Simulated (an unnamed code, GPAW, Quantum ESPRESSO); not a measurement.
## Simulated XPS, UPS and emission spectra of NbP

Aim: the valence spectrum of NbP from He I to hard X-rays, and which orbitals make each feature.

Calculated with the unnamed code, Quantum ESPRESSO 7.5 and GPAW 26.7.0; DFT, PBE, plane-wave PAW, default files, scalar-relativistic, in the first sound run; inputs show where later runs differ.

This is a report of a sequence of runs, with most program output left out.

### 1. Starting point

It takes space group I4_1md (No. 109, tetragonal). The conventional cell has a = 3.350 Å, b = 3.350 Å, c = 11.480 Å, α = 90.00°, β = 90.00°, γ = 90.00°. Nearest to Nb lie 6 P at 2.55 Å. Nearest to P lie 6 Nb at 2.55 Å. Farther neighbours are not listed.

As a file:

```cif
data_structure
_symmetry_space_group_name_H-M 'P 1'
_symmetry_Int_Tables_number 1
_cell_length_a 6.2096
_cell_length_b 6.2096
_cell_length_c 6.2096
_cell_angle_alpha 148.704
_cell_angle_beta 148.704
_cell_angle_gamma 44.848
_cell_volume 64.41
loop_
_atom_site_label
_atom_site_type_symbol
_atom_site_fract_x
_atom_site_fract_y
_atom_site_fract_z
_atom_site_occupancy
Nb1 Nb 0.24988 0.74988 0.50000 1
Nb2 Nb 0.49988 0.49988 0.00000 1
P3 P 0.83275 0.33275 0.50000 1
P4 P 0.08275 0.08275 0.00000 1
```

### 2. The base run

First the ground state, then the DOS by atom and shell, which the cross sections turn into spectra. The DOS is taken on a denser mesh than the density.

Input file input.yaml:

```yaml
crystal:
  lattice:
    - [-1.6749232544, 1.6749232544, 5.7401081759]
    - [1.6749232544, -1.6749232544, 5.7401081759]
    - [1.6749232544, 1.6749232544, -5.7401081759]
  atoms:
    - { symbol: Nb, position: [0.2498808, 0.7498808, 0.5] }
    - { symbol: Nb, position: [0.4998808, 0.4998808, 0.0] }
    - { symbol: P, position: [0.83274777, 0.33274777, 0.5] }
    - { symbol: P, position: [0.08274777, 0.08274777, 0.0] }
kpoints:
  mp_grid: { grid: [10, 10, 10] }
  band_path:
    path:
      - [[0.0, 0.0, 0.0], [0.0, 0.0, 0.5], [0.25, 0.25, 0.25], [0.0, 0.5, 0.0], [0.0, 0.0, 0.0], [0.5, 0.5, -0.5], [0.271286, 0.728714, -0.271286]]
      - [[-0.271286, 0.271286, 0.271286], [0.0, 0.0, 0.0]]
      - [[0.0, 0.0, 0.5], [-0.042572, 0.042572, 0.5]]
      - [[0.5, 0.5, -0.042572], [0.5, 0.5, -0.5]]
    npoints: 10
scf:
  occupations: { method: fermi_dirac, width: 0.02 }
  n_extra_bands: 12
hamiltonian:
  xc: pbe
  pseudopotentials: { kind: paw }
output:
  forces: true
  stress: true
  dos:
    projected: true
    de: 0.05
    e_range: [-30, 12]
    nscf_kmesh: { grid: [18, 18, 18] }
  fatbands: true
  write_density: true
  write_potential: true
  elf: true
  volumetric_format: npy
```

On the command line:

```bash
dft run input.yaml --threads 4 --pin off --max-ram 8192MiB --backend cpu --events-out ev --progress --plain --runs-dir out
```

Elapsed: 24 s, on 4 threads of Arm Neoverse V2, shared host; peak memory 0.72 GiB.

This step gave:

```
free energy                                    : -10620.0631 eV
energy at zero smearing                        : -10620.0626 eV
smearing term TS                               : 0.001012 eV
Fermi energy                                   : 14.85 eV
symmetry operations                            : 8
pressure                                       : -1.064 GPa
zero of energy                                 : Fermi level
share of occupied states in no projected shell : 0.0129 of the occupied states in the window
DOS at the Fermi level                         : 0.0896 states/eV/cell
```

Electronic bands along the path, in eV, zero at the Fermi level; # counts the bands kept:

```csv
point,#7,#8,#9,#10,#11,#12,#13,#14
Γ,-2.13,-1.71,-1.36,-1.36,0.83,1.59,2.64,3.12
halfway,-3.13,-1.96,-0.69,-0.59,0.14,1.16,1.91,3.28
X,-2.85,-2.85,-0.43,-0.43,2.95,2.95,3.04,3.04
halfway,-2.87,-2.87,-0.42,-0.42,2.95,2.95,3.04,3.04
P,-2.90,-2.90,-0.41,-0.41,2.96,2.96,3.02,3.02
halfway,-2.78,-2.56,-0.89,-0.77,1.19,2.45,2.80,3.12
N,-2.31,-1.87,-1.51,-0.13,0.07,1.30,2.43,2.62
halfway,-1.81,-1.81,-1.63,-0.57,0.28,1.09,1.62,2.50
Γ,-2.13,-1.71,-1.36,-1.36,0.83,1.59,2.64,3.12
halfway,-2.41,-2.08,-0.91,-0.91,0.93,1.46,2.68,2.68
M,-2.66,-2.66,-0.53,-0.53,1.18,1.18,2.29,2.29
halfway,-2.62,-1.92,-1.58,0.03,0.31,1.22,2.09,2.67
S,-2.29,-2.19,-1.46,-0.15,0.12,1.62,2.38,2.66
jump to S0,-2.29,-2.19,-1.46,-0.15,0.12,1.62,2.38,2.66
halfway,-1.83,-1.62,-1.53,-0.70,0.31,0.97,1.63,2.50
Γ,-2.13,-1.71,-1.36,-1.36,0.83,1.59,2.64,3.12
jump to X,-2.85,-2.85,-0.43,-0.43,2.95,2.95,3.04,3.04
halfway,-2.84,-2.84,-0.44,-0.44,2.87,2.87,3.09,3.09
R,-2.83,-2.83,-0.47,-0.47,2.74,2.74,3.12,3.12
jump to G,-2.83,-2.83,-0.47,-0.47,2.74,2.74,3.12,3.12
halfway,-2.69,-2.69,-0.99,-0.99,1.66,1.66,2.32,2.32
M,-2.66,-2.66,-0.53,-0.53,1.18,1.18,2.29,2.29
```

Of the projections kept (Nb s, Nb d, P s, P p, not projected), the largest for each band there; the rest of the weight can lie on other orbitals:

| point | #7 | #8 | #9 | #10 | #11 | #12 | #13 | #14 |
| --- | --- | --- | --- | --- | --- | --- | --- | --- |
| Γ | Nb d 0.90 | Nb d 0.89 | P p 0.53 | P p 0.53 | Nb d 0.97 | Nb d 0.98 | Nb d 0.60 | Nb d 0.50 |
| X | P p 0.65 | P p 0.65 | Nb d 0.61 | Nb d 0.61 | Nb d 0.92 | Nb d 0.92 | Nb d 0.86 | Nb d 0.86 |
| P | P p 0.60 | P p 0.60 | Nb d 0.57 | Nb d 0.57 | Nb d 0.91 | Nb d 0.91 | Nb d 0.91 | Nb d 0.91 |
| N | Nb d 0.60 | P p 0.55 | Nb d 0.92 | Nb d 0.56 | Nb d 0.97 | Nb d 0.92 | Nb d 0.63 | Nb d 0.84 |
| Γ | Nb d 0.90 | Nb d 0.89 | P p 0.53 | P p 0.53 | Nb d 0.97 | Nb d 0.98 | Nb d 0.60 | Nb d 0.50 |
| M | Nb d 0.92 | Nb d 0.92 | P p 0.93 | P p 0.93 | Nb d 0.98 | Nb d 0.98 | Nb d 0.96 | Nb d 0.96 |

The DOS has structure finer than the step of the table below, so its rows give means over 1 eV, whole bins alone (the curve runs from -14.2 to 7.12 eV). Peaks (eV: height): total -10.2: 6.02, -2.9: 5.06, -0.6: 4.98, 2.9: 5.07; Nb 4d -0.6: 4.01, 1.3: 2.41, 2.9: 3.44, 3.8: 2.53; P 3p -5.3: 2.47, -3.7: 1.87, -2.9: 2.77, 4.7: 1.33; P 3s -10.2: 3.95, 3.8: 0.649; Nb 5s -11.2: 0.288, -5.3: 0.278, 5.4: 0.343, 6.8: 0.678.

* holds the states left over by the projection beside any projected weight of its own. Table of DOS by E, zero at the Fermi level; means over each step; values in states/eV/cell:

```
E (eV)   total   Nb 4d    P 3p     P 3s   Nb 5s   Nb 5p*
   -13  0.0288  3.4e-4  1.6e-4   0.0112  0.0168   9.9e-5
   -12   0.467  0.0164  0.0131    0.216   0.213  0.00751
   -11    1.48   0.196  0.0604    0.914   0.277   0.0364
   -10    2.02   0.549  0.0369     1.34  0.0582   0.0347
    -9       0       0       0        0       0        0
    -8       0       0       0        0       0        0
    -7       0       0       0        0       0        0
    -6   0.985   0.281   0.542   0.0276   0.120   0.0146
    -5    2.51   0.901    1.36   0.0517   0.150   0.0419
    -4    2.54   0.917    1.42   0.0646  0.0830   0.0565
    -3    3.64    1.56    1.90   0.0329  0.0658   0.0763
    -2    2.44    1.31    1.04   0.0152  0.0307   0.0526
    -1    3.20    2.54   0.412   0.0302   0.101    0.125
     0    1.27    1.03   0.162  0.00873  0.0166   0.0535
     1    2.07    1.75   0.210   0.0213  0.0169   0.0784
     2    2.52    1.93   0.353   0.0920  0.0340    0.111
     3    3.94    2.69   0.700    0.267  0.0949    0.192
     4    3.47    1.82   0.863    0.393   0.139    0.256
     5    2.05   0.914   0.773   0.0695   0.112    0.184
     6    1.65   0.538   0.555   0.0354   0.241    0.282
```

This run's widths, added to any smearing of the DOS itself: Gaussian 0.6 eV, Lorentzian 0.1 eV plus 0.08 an eV of depth. Table of intensity by binding energy, zero at the Fermi level; values in % of the maximum within 13 eV:

```
binding energy (eV)  21.2 eV  150 eV  900 eV  1486.7 eV  9251.7 eV
                 -1     1.86    2.03    2.07       2.09       1.08
                  0     23.0    19.2    23.2       23.2       9.27
                  1     92.0    74.3    92.3       92.2       37.7
                  2     56.6    67.9    62.4       61.4       23.9
                  3     63.2    93.1    74.5       73.2       30.7
                  4     39.8    66.1    50.0       49.5       25.4
                  5     34.4    58.3    43.9       43.7       25.4
                  6     15.5    28.8    21.1       21.4       15.8
                  7     3.04    5.90    4.79       5.15       5.03
                  8     1.92    4.33    4.08       4.80       6.33
                  9     3.18    8.36    8.71       10.8       16.2
                 10     13.4    37.1    40.0       50.1       77.5
                 11     8.86    32.7    34.5       44.3       76.1
                 12        -    12.0    12.5       16.4       32.3
                 13        -    4.11    4.26       5.57       10.8
                 14        -    1.82    1.86       2.38       4.21
```

Maxima picked by a test of local sharpness, so broad peaks and shoulders can be missing; peaks within 0.45 eV of a curve's cut are left out. Valence peaks, by row:

| photon energy (eV) | binding energy (eV) | height (% of the maximum within 13 eV) | main shell | its share (%) |
| --- | --- | --- | --- | --- |
| 21.2 | 10.3 | 15.85 | Nb 4d | 95 |
| 21.2 | 5.15 | 35.41 | Nb 4d | 89.15 |
| 21.2 | 2.55 | 71.04 | Nb 4d | 92.07 |
| 21.2 | 0.75 | 100 | Nb 4d | 98.52 |
| 150 | 10.4 | 46.45 | P 3s | 73.72 |
| 150 | 5.2 | 60.3 | P 3p | 61.57 |
| 150 | 2.65 | 100 | P 3p | 56.19 |
| 150 | 0.75 | 79.54 | Nb 4d | 81.02 |
| 900 | 10.4 | 49.76 | P 3s | 68.09 |
| 900 | 5.15 | 45.23 | Nb 4d | 66.19 |
| 900 | 2.6 | 82.05 | Nb 4d | 75.34 |
| 900 | 0.75 | 100 | Nb 4d | 93.4 |
| 1487 | 10.4 | 62.83 | P 3s | 73.9 |
| 1487 | 5.15 | 45.09 | Nb 4d | 65.99 |
| 1487 | 2.6 | 80.42 | Nb 4d | 76.4 |
| 1487 | 0.75 | 100 | Nb 4d | 92.83 |
| 9252 | 10.45 | 100 | P 3s | 87.01 |
| 9252 | 5.25 | 26.73 | Nb 4d | 35.09 |
| 9252 | 2.65 | 32.19 | Nb 4d | 60.43 |
| 9252 | 0.8 | 40.69 | Nb 4d | 72.59 |

Shapes are the site's partial DOS without matrix elements, which overweights lines from ligand s bands. Table of intensity by emission energy less the core level's binding energy, zero at the Fermi level; read off at these points; values in % of the unpolarised maximum:

```csv
emission energy less the core level's binding energy (eV),Nb L-beta2,P K-beta,"P K-beta, E along x","P K-beta, E along y","P K-beta, E along z","P L2,3"
-14.00,3.11,0.702,0.700,0.700,0.705,2.83
-13.50,3.77,0.831,0.825,0.825,0.843,4.14
-13.00,4.70,1.03,1.01,1.01,1.06,6.79
-12.50,6.07,1.35,1.32,1.32,1.41,12.5
-12.00,8.07,1.85,1.79,1.79,1.98,21.9
-11.50,10.9,2.55,2.44,2.44,2.77,36.8
-11.00,14.4,3.31,3.15,3.15,3.62,62.1
-10.50,17.0,3.68,3.51,3.51,4.02,96.4
-10.00,16.8,3.23,3.12,3.12,3.43,72.9
-9.50,14.3,2.79,2.77,2.77,2.84,26.9
-9.00,12.0,2.88,2.90,2.90,2.83,12.1
-8.50,11.1,3.38,3.44,3.44,3.26,6.81
-8.00,11.5,4.34,4.45,4.45,4.13,4.41
-7.50,13.2,6.08,6.24,6.24,5.74,3.15
-7.00,16.6,9.53,9.82,9.82,8.96,2.47
-6.50,22.5,17.8,18.3,18.3,16.7,2.35
-6.00,31.4,36.2,36.8,36.8,34.9,3.52
-5.50,41.5,59.6,61.5,61.5,55.7,4.42
-5.00,49.4,66.6,71.1,71.1,57.6,4.69
-4.50,56.0,64.9,71.0,71.0,52.8,4.86
-4.00,64.7,76.9,82.0,82.0,66.7,5.34
-3.50,75.0,86.7,86.9,86.9,86.3,4.91
-3.00,84.9,96.7,92.4,92.4,105,3.09
-2.88,86.8,99.1,93.3,93.3,111,2.84
-2.78,88.2,99.9,93.2,93.2,113,2.68
-2.50,90.9,94.6,87.3,87.3,109,2.57
-2.00,92.4,61.9,54.7,54.7,76.1,1.55
-1.50,96.1,36.1,35.5,35.5,37.2,1.75
-1.08,99.9,29.4,33.5,33.5,21.3,2.31
-1.00,99.8,28.7,32.9,32.9,20.1,2.57
-0.50,87.3,23.7,26.1,26.1,19.1,2.76
0.00,59.4,10.8,11.1,11.1,10.1,0.465
0.50,36.4,5.34,5.47,5.47,5.07,0.300
1.00,23.4,3.55,3.61,3.61,3.42,0.258
```

Broadened DOS, unweighted empty DOS against E, zero at the Fermi level; read off at these points:

E (eV), broadened DOS, unweighted empty DOS (states/eV/cell) and a bar:
```
    -0.93       0.00 
    -0.62       0.00 
    -0.42       0.02 
    -0.12       0.23 ##
    -0.03       0.40 ###
     0.07       0.62 #####
     0.38       1.35 ##########
     0.57       1.63 ############
     0.88       1.89 ##############
     1.07       2.12 ################
     1.38       2.40 ##################
     1.68       2.41 ##################
     1.88       2.45 ##################
     2.17       2.73 ####################
     2.38       3.08 #######################
     2.67       3.81 ############################
     2.88       4.09 ##############################
     3.17       3.85 ############################
     3.38       3.52 ##########################
     3.67       3.53 ##########################
     3.88       3.77 ############################
     3.98       3.79 ############################
     4.17       3.54 ##########################
     4.47       2.92 #####################
     4.67       2.56 ###################
     4.97       1.91 ##############
     5.17       1.70 ############
     5.47       1.78 #############
     5.67       1.80 #############
     5.97       1.65 ############
     6.17       1.58 ############
     6.47       1.74 #############
```

ELF in the ac plane of the conventional cell at fractional y = 0.000, with atoms of Nb and P within 0.2 Å of it. It is the smooth field of the valence electrons, not physical close to the nuclei.

Ten even steps from '0' (0.06) to '9' (0.81), each cell a mean:
```
43237876786224
98643456543478
78986321246887
01698632379840
02698532369851
77876432356887
44333444443344
00135789875210
01368877787520
13688300158852
34899621279974
34689877899854
44444444444444
55321000011345
44321000001234
33211111111123
87531123211467
36862123213785
68862133213787
65432355432345
11223444443221
22222233322222
21114678753112
21137864686212
```
Columns run along a (3.3 Å), rows up along c (11.5 Å), edges of the conventional cell, whose origin can differ from the input's. Atoms in or near the plane, at fractional coordinates: Nb at (0.50, 0.00), Nb at (0.00, 0.25), P at (0.50, 0.58), P at (0.00, 0.83).

Valence density in the ac plane of the conventional cell at fractional y = 0.000, with atoms of Nb and P within 0.2 Å of it. It is the smooth field of the valence electrons, not physical close to the nuclei.

Ten even steps from '0' (0.1 e/Å³) to '9' (5.0 e/Å³), each cell a mean:
```
00013799962000
00001233210000
11100000000111
00110000000100
00110000000110
00000000000000
00000000000000
00000000000000
00000111100000
00001000011000
00001100011000
00000000000000
00000000000000
00000000000000
00000000000000
00000000000000
65210000000135
99731000001489
99620000001379
32100000000023
00000000000000
00000000000000
00001356521000
00014899973100
```
Columns run along a (3.3 Å), rows up along c (11.5 Å), edges of the conventional cell, whose origin can differ from the input's. Atoms in or near the plane, at fractional coordinates: Nb at (0.50, 0.00), Nb at (0.00, 0.25), P at (0.50, 0.58), P at (0.00, 0.83).

Electrostatic potential energy in the ac plane of the conventional cell at fractional y = 0.000, with atoms of Nb and P within 0.2 Å of it. With pseudopotentials it is smooth inside the atoms' cores, unlike the true potential.

Values in eV, 24 rows by 14 columns, each cell a mean:
```
 15  14   9  -2 -23 -47 -60 -62 -58 -40 -16   2  11  14
 11  11  11   8   2  -9 -16 -19 -15  -5   4   9  11  11
-23 -18  -5   6  10  11  11  11  11  11  10   3  -9 -20
-57 -52 -33  -7   8  14  16  16  15  13   5 -15 -41 -54
-51 -46 -26  -4   9  14  16  16  15  13   7 -10 -34 -48
 -8  -4   5  11  14  15  15  15  15  15  13   9   2  -5
 15  15  16  16  16  16  16  16  16  16  16  16  16  15
 18  18  18  17  15  13  12  11  12  14  16  17  18  18
 18  18  16  12   5  -9 -20 -23 -18  -4   7  14  17  18
 17  17  14   6 -15 -41 -54 -57 -52 -33  -7   9  15  17
 17  16  14   7  -9 -34 -48 -52 -46 -26  -3  10  15  16
 16  16  16  14  10   2  -5  -8  -4   5  11  15  16  16
 17  17  17  17  17  16  15  15  16  16  17  17  17  17
 18  18  18  18  18  18  18  18  18  18  18  18  18  18
 17  17  17  18  18  18  18  18  18  18  18  18  17  17
  5   7  10  13  15  17  17  17  17  16  15  12   9   6
-37 -31 -17  -2   9  14  16  16  16  12   6  -6 -22 -33
-66 -64 -47 -21   0  11  15  16  14   9  -5 -29 -55 -65
-62 -58 -39 -16   3  12  16  16  15  10  -2 -23 -47 -60
-19 -15  -4   5  12  16  17  18  17  15  10   3  -8 -16
 11  11  13  15  16  16  16  17  16  16  15  14  12  11
 16  16  15  14  12   9   6   5   7  10  12  14  15  16
 16  15  12   6  -6 -22 -33 -37 -31 -17  -2   8  13  15
 15  14   8  -5 -29 -55 -65 -66 -64 -47 -22   0  11  14
```
Columns run along a (3.3 Å; values clipped at the 3rd and 97th percentile), rows up along c (11.5 Å), edges of the conventional cell, whose origin can differ from the input's. Atoms in or near the plane, at fractional coordinates: Nb at (0.50, 0.00), Nb at (0.00, 0.25), P at (0.50, 0.58), P at (0.00, 0.83).

Recipe: projected DOS times atomic cross section and asymmetry factor (linear light, 54.7° from the polarisation), occupied states only, Fermi edge at 300 K, a Lorentzian width of 0.1 eV growing by 0.08 eV per eV of binding energy, and a resolution of 0.6 eV. Curves are cut 10 eV under the photon energy, above any shell that the free atom's threshold puts out of reach, or at the lower edge of the window: 11.2 eV at 21.2 eV, 14.2 eV at 150 eV, 14.2 eV at 900 eV, 14.2 eV at 1486.7 eV and 14.2 eV at 9251.7 eV. A star in tables and legends marks shells that hold the states left over by the projection (1.3 % of the filled ones), a stand-in for orbitals that the files don't project on. Matrix elements of the solid and inelastic losses aren't modelled, nor non-dipole terms, which matter above 3 keV.

How the area divides among the shells (%):

| shell | 21.2 eV | 150 eV | 900 eV | 1486.7 eV | 9251.7 eV |
| --- | --- | --- | --- | --- | --- |
| Nb 5s | 0.0 | 1.0 | 1.6 | 2.5 | 15.6 |
| Nb 4d | 93.8 | 43.0 | 66.9 | 63.0 | 25.4 |
| P 3s | 0.4 | 16.1 | 17.1 | 22.1 | 52.7 |
| P 3p | 5.8 | 39.8 | 14.3 | 12.0 | 5.4 |

Cross sections used, in Mb an electron:

| shell | 21.2 eV | 150 eV | 900 eV | 1486.7 eV | 9251.7 eV |
| --- | --- | --- | --- | --- | --- |
| Nb 5s | 0.024 | 0.0080 | 4.8e-4 | 2.0e-4 | 5.1e-6 |
| Nb 4d | 5.1 | 0.044 | 0.0026 | 6.5e-4 | 1.1e-6 |
| P 3s | 0.075 | 0.054 | 0.0022 | 7.5e-4 | 7.2e-6 |
| P 3p | 0.40 | 0.052 | 7.2e-4 | 1.6e-4 | 2.9e-7 |

The DOS is smeared over a finite mesh, so a small value at the Fermi level depends on both. At the Fermi level the DOS is 0.09 states/eV a cell, a small value.

(Part 1 of 3 ends here.)

[Logs are printed without paths, hosts, clocks, repeated set-up lines and the standing remarks that a program may print on its own settings, such as how far it seeks lower states.]

[Hosts, paths, dates, database ids (printed as entryN), source tags and the programs' standing remarks are cut or masked in the printed files.]

[Maps of the electrostatic potential energy from the unnamed code leave out the sawtooth potential of an applied field or a dipole correction, so their vacuum need not be flat; work functions include it.]

[Peak lists hold at most the 14 tallest peaks of each spectrum; further lines can be left out.]
